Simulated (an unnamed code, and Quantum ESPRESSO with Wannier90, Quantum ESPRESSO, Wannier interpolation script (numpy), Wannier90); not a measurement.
# free-standing square Nb monolayer, spacing 3.069 A: Hall conductivities by two programs

Aim: run one cell of free-standing square Nb monolayer, spacing 3.069 A through two programs and see how far the Hall conductivities agree.

Method: PBE, plane waves, spinors with spin–orbit coupling; Wannier interpolation, in the unnamed code, and Quantum ESPRESSO with Wannier90.

This is a report of a sequence of runs, with most program output left out.

## 1. Set-up

The cell holds 1 atom: 1 Nb. Its edges and angles: a = 3.069 Å, b = 3.069 Å, c = 14.000 Å, α = 90.0°, β = 90.0°, γ = 90.0°. model lattice. Vacuum lies along c.

 

## 2. Self-consistent run, the unnamed code

Without spin–orbit coupling the anomalous Hall conductivity of a collinear magnet vanishes, so the run uses two-component states. It also sets the energy scale for the windows of the Wannier step. With the coupling on, the direction of the moments lowers the symmetry and decides which components may be finite. A path through the zone is solved too, as a test for the model.

Starting order: parallel moments, majority spin along (0.00, 0.00, 1.00).

Contents of input.yaml:

```yaml
crystal:
  lattice:
    - [3.069, 0.0, 0.0]
    - [0.0, 3.069, 0.0]
    - [0.0, 0.0, 14.0]
  atoms:
    - { symbol: Nb, position: [0.0, 0.0, 0.5], spin: 1.0, spin_axis: [0.0, 0.0, 1.0] }
kpoints:
  mp_grid: { grid: [7, 7, 1] }
  band_path:
    path: [[0.0, 0.0, 0.0], [0.0, 0.5, 0.0], [0.5, 0.5, 0.0], [0.0, 0.0, 0.0]]
    npoints: 15
scf:
  occupations: { method: fermi_dirac, width: 0.05 }
  n_extra_bands: 15
  max_iter: 120
hamiltonian:
  xc: pbe
  pseudopotentials: { kind: nc_fr }
magnetization:
  noncollinear: true
  spin_orbit: true
basis:
  ecutwfc: 890.0
output:
  write_bands: true
  eigenvalues: true
checkpoint:
  write: ck
```

The run is started by

```console
$ dft run input.yaml --threads 2 --pin off --max-ram 6144MiB --backend cpu --events-out ev --progress --plain --runs-dir out
```

It took 43 s on 2 threads of Arm Neoverse V2, shared host; peak memory 0.81 GiB.

Numbers from this step:

```yaml
fermi_energy: -1.068 eV
magnetization: 0 μB
```

The moments are lost.

The cutoff lies under the one recommended for these potentials, to save time; total energies need not be converged at it.

## 3. The Wannier set

The dense sums are done on a tight-binding model made from this coarse mesh. The frozen window covers the Fermi energy, where the model has to be best; the outer window reaches high to give the trial orbitals states to project on.

Trial orbitals: Nb 5s, Nb 5p and Nb 4d (18 spinor functions). The windows are counted from the Fermi energy of the run before: outer to 38.0 eV above it, frozen to 3.0 eV.

input.yaml, the sections that differ from step 2:

```yaml
kpoints:
  mp_grid: { grid: [7, 7, 1] }
checkpoint:
  read: ck
  post_process_only: true
output:
  wannier:
    kmesh: [5, 5, 1]
    projections:
      - { species: Nb, l: s, shell: 5 }
      - { species: Nb, l: p, shell: 5 }
      - { species: Nb, l: d, shell: 4 }
    seedname: w
    disentanglement: { window: [-4.69, 36.93], frozen_window: [-4.69, 1.93] }
# crystal, scf, hamiltonian, magnetization, basis: as in step 2
```

Wall time 5.4 min (2 threads); peak memory 2.2 GiB.

The run wrote the overlaps, projections and energies for the next step.

## 4. Sums over the zone

Now the model is summed over the zone. Several meshes show the convergence; the finer ones use the symmetry of the state to skip equivalent points.

A script picks the subspace from the projections, lowers the spread by a short descent, and takes spin and orbital operators from the orthonormalised projections. Pairs of states closer than 0.02 eV are damped in the spin and orbital sums (the key broadening serves the optics alone). Meshes are rounded to multiples of the Wannier mesh, and the results are averaged over the point group, which imposes its zeros and equalities. The tops of the windows are set anew from the energies on the Wannier mesh. The cell holds 14.0 Å along the normal, vacuum included. Logs give S/cm of that cell; tables and results give the sheet's conductance, and components with a current or field along the normal have no meaning. The axis is that of the majority spin, which the programs print as a positive magnetization.

Contents of berry.in:

```
seed = w
model = projections
fermi_energy = -1.06838
temperature = 300
threads = 2
electrons = 5
meshes = 55 55 1  115 115 1  170 170 1
reduce_mesh = true
outer_window = -4.69 35.93
frozen_window = -4.69 1.93
subspace_iterations = 15
spread_steps = 150
start = atomic
broadening = 0.1
bands_file = bands.tsv
path = 0 0 0  0 0.5 0  0.5 0.5 0  0 0 0
check_window = 1.5
```

The run is started by

```console
$ python berry.py berry.in
```

Elapsed: 7.1 s, on 2 threads; peak memory 0.35 GiB.

Counting electrons on the dense mesh moves the Fermi energy by +52 meV from the typed one; the mesh and smearing of the self-consistent run and the miss of the model all enter. All sums of the script use the moved value.

The model follows the run's bands within 1.5 eV of the Fermi energy to 23 meV r.m.s. and 75 meV at worst, inside the 50 and 400 meV that were set as limits.

On the meshes from coarse to fine the spin Hall component z:xy at 300 K reads 0.047, 0.043 and 0.042 (hbar/e) e²/h. The value is small, and the last step changes it by about 7.2e-4.

T = 300 K, mesh [170, 170, 1]. Spin Hall conductivity, z:xy against shift of the Fermi energy, zero at the neutral filling:

| shift of the Fermi energy (eV) | spin Hall conductivity, z:xy ((hbar/e) e²/h) |
| --- | --- |
| -1.50 | 0 |
| -1.35 | -0.007 |
| -1.20 | -0.021 |
| -1.05 | -0.056 |
| -0.95 | -0.145 |
| -0.80 | -0.163 |
| -0.65 | -0.193 |
| -0.50 | -0.506 |
| -0.35 | -1.64 |
| -0.20 | -1.04 |
| -0.05 | -0.11 |
| 0.00 | 0.042 |
| 0.05 | 0.039 |
| 0.20 | -0.119 |
| 0.35 | -0.082 |
| 0.50 | 0.224 |
| 0.65 | -0.123 |
| 0.80 | 0.018 |
| 0.95 | 0.026 |
| 1.05 | -0.012 |
| 1.20 | 0.012 |
| 1.35 | 0.489 |
| 1.50 | 0.092 |

## 5. SCF on spinors, Quantum ESPRESSO

The second program starts from the same cell and the same pattern of moments (typed as fractions of the valence charge, somewhat larger).

Starting order: parallel moments, majority spin along (0.00, 0.00, 1.00).

Contents of scf.in:

```
&control
  calculation = 'scf', prefix = 'w', outdir = './tmp', pseudo_dir = './pseudo'
/
&system
  ibrav = 0, nat = 1, ntyp = 1
  ecutwfc = 70
  occupations = 'smearing', smearing = 'fd', degauss = 0.003675
  nbnd = 29
  noncolin = .true., lspinorb = .true.
  starting_magnetization(1) = 0.115, angle1(1) = 0.0000, angle2(1) = 0.0000
/
&electrons
  conv_thr = 1e-09, mixing_beta = 0.4, mixing_mode = 'plain', electron_maxstep = 100
/
CELL_PARAMETERS angstrom
 3.06900000 0.00000000 0.00000000
 0.00000000 3.06900000 0.00000000
 0.00000000 0.00000000 14.00000000
ATOMIC_SPECIES
 Nb 1.0 Nb.upf
ATOMIC_POSITIONS crystal
 Nb 0.00000000 0.00000000 0.50000000
K_POINTS automatic
 7 7 1 0 0 0
```

The run is started by

```console
$ OMP_NUM_THREADS=1 mpirun -n 2 pw.x -nk 2 -in scf.in > scf.out
```

Read from the output:

- Fermi energy: -1.068 eV
- magnetization: 0, 0, 0 μB
- absolute magnetization: 0 μB

The moments are lost.

## 6. Non-self-consistent run

This interface needs every point of a uniform mesh, without symmetry, and many empty states for the outer window.

Contents of nscf.in:

```
&control
  calculation = 'nscf', prefix = 'w', outdir = './tmp', pseudo_dir = './pseudo', verbosity = 'low'
/
&system
  ibrav = 0, nat = 1, ntyp = 1
  ecutwfc = 70
  occupations = 'smearing', smearing = 'fd', degauss = 0.003675
  nbnd = 89
  noncolin = .true., lspinorb = .true.
  starting_magnetization(1) = 0.115, angle1(1) = 0.0000, angle2(1) = 0.0000
  nosym = .true., noinv = .true.
/
&electrons
  conv_thr = 1e-09, mixing_beta = 0.4, mixing_mode = 'plain', electron_maxstep = 100, diago_full_acc = .true.
/
CELL_PARAMETERS angstrom
 3.06900000 0.00000000 0.00000000
 0.00000000 3.06900000 0.00000000
 0.00000000 0.00000000 14.00000000
ATOMIC_SPECIES
 Nb 1.0 Nb.upf
ATOMIC_POSITIONS crystal
 Nb 0.00000000 0.00000000 0.50000000
K_POINTS crystal
25
 0.0000000000 0.0000000000 0.0000000000 0.04000000
 0.0000000000 0.2000000000 0.0000000000 0.04000000
 0.0000000000 0.4000000000 0.0000000000 0.04000000
 ... (the rest of the uniform mesh)
```

The run is started by

```console
$ OMP_NUM_THREADS=1 mpirun -n 2 pw.x -nk 2 -in nscf.in > nscf.out
```

## 7. Overlaps, projections and spin matrices

Overlaps between neighbouring points give spreads and the position operator; the spin matrices serve the spin current.

Contents of pw2wan.in:

```
&inputpp
  outdir = './tmp', prefix = 'w', seedname = 'w'
  write_mmn = .true., write_amn = .true., write_spn = .true., spn_formatted = .true.
/
```

The run is started by

```console
$ OMP_NUM_THREADS=1 mpirun -n 2 pw2wannier90.x -in pw2wan.in > pw2wannier90.out
```

## 8. Wannier90

The subspace is chosen for smoothness across the zone with the frozen states kept; with no localisation steps the functions are the projections of the trial orbitals on that subspace.

Contents of w.win:

```
num_wann = 18
num_bands = 81
exclude_bands = 1-8
dis_win_max = 23.96
dis_froz_max = 1.93
dis_num_iter = 40
dis_conv_tol = 1e-7
dis_mix_ratio = 0.8
num_iter = 0
conv_tol = 1e-6
conv_window = 4
num_print_cycles = 50
guiding_centres = true
spinors = true
spn_formatted = true
write_u_matrices = true
begin projections
f=0.000000,0.000000,0.500000:s;p;d
end projections
begin unit_cell_cart
ang
 3.06900000 0.00000000 0.00000000
 0.00000000 3.06900000 0.00000000
 0.00000000 0.00000000 14.00000000
end unit_cell_cart
begin atoms_frac
Nb 0.00000000 0.00000000 0.50000000
end atoms_frac
mp_grid = 5 5 1
begin kpoints
 0.0000000000 0.0000000000 0.0000000000
 0.0000000000 0.2000000000 0.0000000000
 0.0000000000 0.4000000000 0.0000000000
 ... (the rest of the uniform mesh)
end kpoints
```

The run is started by

```console
$ OMP_NUM_THREADS=1 mpirun -n 2 wannier90.x w > wannier90.out
```

Wannier90's subspace iteration was stopped at its cap, which is common practice; the check of the interpolation is the first test of the model.

This step gave:

| Property | Result |
| --- | --- |
| gauge-invariant spread | 23.93 Å² |
| diagonal spread | 3.76e-4 Å² |
| off-diagonal spread | 14.79 Å² |
| total spread | 38.72 Å² |

Interpolated by postw90 (geninterp) along a path through the zone, the model misses the run's bands near the Fermi energy by 16 meV r.m.s. (48 meV at most).

## 9. Sums over the zone

The same sums are made on Wannier90's model.

A script takes Wannier90's subspace and gauge as they are, with no iterations of its own, and reads the exact spin matrices. Pairs of states closer than 0.02 eV are damped in the spin and orbital sums (the key broadening serves the optics alone). Meshes are rounded to multiples of the Wannier mesh, and the results are averaged over the point group, which imposes its zeros and equalities. The key l_leaves_out drops the listed p shells from the orbital operator. The cell holds 14.0 Å along the normal, vacuum included. Logs give S/cm of that cell; tables and results give the sheet's conductance, and components with a current or field along the normal have no meaning. The axis is that of the majority spin, which the programs print as a positive magnetization.

Contents of berry.in:

```
seed = w
model = wannier90
reduce_mesh = true
fermi_energy = -1.06810
temperature = 300
threads = 2
electrons = 5
meshes = 55 55 1  115 115 1  170 170 1
outer_window = -4.74 23.96
frozen_window = -4.74 1.93
l_leaves_out = 2  # p shells of the metals
broadening = 0.1
```

The run is started by

```console
$ python berry.py berry.in
```

Wall time 3.4 s (2 threads); peak memory 0.13 GiB.

Counting electrons on the dense mesh moves the Fermi energy by +50 meV from the typed one; the mesh and smearing of the self-consistent run and the miss of the model all enter. All sums of the script use the moved value.

The model follows the run's bands within 1.5 eV of the Fermi energy to 16 meV r.m.s. and 48 meV at worst, inside the 50 and 400 meV that were set as limits.

On the meshes from coarse to fine the spin Hall component z:xy at 300 K reads 0.035, 0.038 and 0.039 (hbar/e) e²/h. The value is small.

## 10. The two chains compared

Potentials: norm-conserving in the unnamed code, norm-conserving in Quantum ESPRESSO (the same PseudoDojo files). Cutoffs 890 and 952.4 eV, self-consistent meshes 7×7×1 and 7×7×1, smearing 0.05 and 0.05 eV.

| quantity | unnamed code | Quantum ESPRESSO |
| --- | --- | --- |
| spin Hall conductivity ((hbar/e) e²/h) | 0.042 | 0.039 |
| miss along the path near the Fermi energy, r.m.s. (eV) | 0.02260 | 0.0164 |

The runs together. Spin Hall conductivity against shift of the Fermi energy, zero at the neutral filling; values in (hbar/e) e²/h:

| shift of the Fermi energy (eV) | unnamed code | Quantum ESPRESSO |
| --- | --- | --- |
| -1.50 | 0 | -0.003 |
| -1.40 | -0.004 | -0.007 |
| -1.35 | -0.007 | -0.01 |
| -1.25 | -0.015 | -0.017 |
| -1.20 | -0.021 | -0.023 |
| -1.10 | -0.039 | -0.041 |
| -1.00 | -0.091 | -0.104 |
| -0.95 | -0.145 | -0.14 |
| -0.85 | -0.167 | -0.144 |
| -0.75 | -0.159 | -0.136 |
| -0.70 | -0.166 | -0.146 |
| -0.60 | -0.242 | -0.22 |
| -0.55 | -0.329 | -0.302 |
| -0.45 | -0.917 | -0.865 |
| -0.35 | -1.64 | -1.59 |
| -0.30 | -1.48 | -1.43 |
| -0.20 | -1.04 | -1.04 |
| -0.10 | -0.419 | -0.448 |
| -0.05 | -0.11 | -0.116 |
| 0.00 | 0.042 | 0.039 |
| 0.05 | 0.039 | 0.027 |
| 0.10 | -0.052 | -0.063 |
| 0.20 | -0.119 | -0.119 |
| 0.30 | -0.101 | -0.096 |
| 0.35 | -0.082 | -0.076 |
| 0.45 | 0.051 | 0.053 |
| 0.55 | 0.322 | 0.312 |
| 0.60 | 0.188 | 0.195 |
| 0.70 | -0.21 | -0.126 |
| 0.75 | -0.074 | -0.032 |
| 0.85 | 0.059 | 0.081 |
| 0.95 | 0.026 | 0.042 |
| 1.00 | -0.001 | 0.009 |
| 1.10 | -0.013 | -0.014 |
| 1.20 | 0.012 | -0.006 |
| 1.25 | 0.056 | 0.013 |
| 1.35 | 0.489 | 0.155 |
| 1.40 | 0.732 | 0.267 |
| 1.50 | 0.092 | 0.046 |

## 11. Results

```json
{
  "spin Hall conductivity, the unnamed code": "0.042 (hbar/e) e²/h",
  "spin Hall conductivity, Quantum ESPRESSO": "0.039 (hbar/e) e²/h"
}
```

In words: At the Fermi energy the spin Hall values are small in both programs, 0.042 and 0.039. Over the scan the two curves (z:xy) lie furthest apart at a shift of 1.40 eV (0.732 against 0.267), which is 28 % of the larger curve's peak. Both models are summed by one script on like meshes, so this tests the states and the Wannier functions, not the sum. The spin operators differ too: projected for the unnamed code, exact for Quantum ESPRESSO. Only the intrinsic part is computed; wherever there are carriers, scattering adds side-jump and skew parts of either sign. The typed moments were lost or fell under 0.15 μB, so the values are those of a state taken as non-magnetic. The atoms were not relaxed.

[Logs and program files are shortened in this print: banners, set-up blocks, solver, clock and traceback lines can be left out without a mark of their own.]

[Logs are printed without paths, hosts, clocks, repeated set-up lines and the standing remarks that a program may print on its own settings, such as how far it seeks lower states.]

[Hosts, paths, dates, database ids (printed as entryN), source tags and the programs' standing remarks are cut or masked in the printed files.]

[Where a cell is said to come from a database of computed structures, the database is the Materials Project.]

[Lattice constants of own cells that a recipe calls measured were typed without a cited source.]

[This study's Quantum ESPRESSO runs used version 7.5.]
